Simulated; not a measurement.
Entries from a set of simulations; values are calculated unless marked as measured.

```cif
data_cohof
_symmetry_space_group_name_H-M 'P6_3mc'
_symmetry_Int_Tables_number 186
_cell_length_a 3.1780
_cell_length_b 3.1780
_cell_length_c 9.3350
_cell_angle_alpha 90.000
_cell_angle_beta 90.000
_cell_angle_gamma 120.000
_cell_volume 81.65
loop_
_atom_site_label
_atom_site_type_symbol
_atom_site_symmetry_multiplicity
_atom_site_Wyckoff_symbol
_atom_site_fract_x
_atom_site_fract_y
_atom_site_fract_z
_atom_site_occupancy
Co1 Co 2 b 0.66667 0.33333 0.48927 1
F1 F 2 b 0.66667 0.33333 0.86341 1
O1 O 2 a 0.00000 0.00000 0.58350 1
H1 H 2 a 0.00000 0.00000 0.68802 1
_calc_subject 'CoHOF, from a guessed structure to a relaxed one'
_calc_method 'DFT, PBE, plane-wave PAW, files of the set soft_1, scalar-relativistic, ferromagnetic start, cell and ions relaxed at zero pressure; PAW set soft_1 (and 1 further level or step)'
_calc_program 'unnamed code'
_calc_settings_of_one_run 'cutoff 420 eV, 10×10×3 k-mesh, Fermi-Dirac occupations, smearing width 0.05 eV, collinear spin, PAW set soft 1, starting moments 2 2 0 0 0 0 0 0 μB'
_calc_cost '2 runs, 96 s in all on 4 threads of Arm Neoverse V2, shared host (the runs of this entry)'
_calc_notes 'The run is spin-polarised, with a total moment of 6.00 μB a cell (absolute 6.03).'
_calc_space_group_relaxed 'P6_3mc'
_calc_conventional_cell 'a = 3.178, b = 3.178, c = 9.335 Å; α = 90.0°, β = 90.0°, γ = 120.0°'
_calc_volume_per_atom '10.21 Å³ (guess 8.10)'
_calc_total_moment '6.00 μB in the cell of 8 atoms'
```

[Logs are printed without paths, hosts, clocks, repeated set-up lines and the standing remarks that a program may print on its own settings, such as how far it seeks lower states.]

[Hosts, paths, dates, database ids (printed as entryN), source tags and the programs' standing remarks are cut or masked in the printed files.]
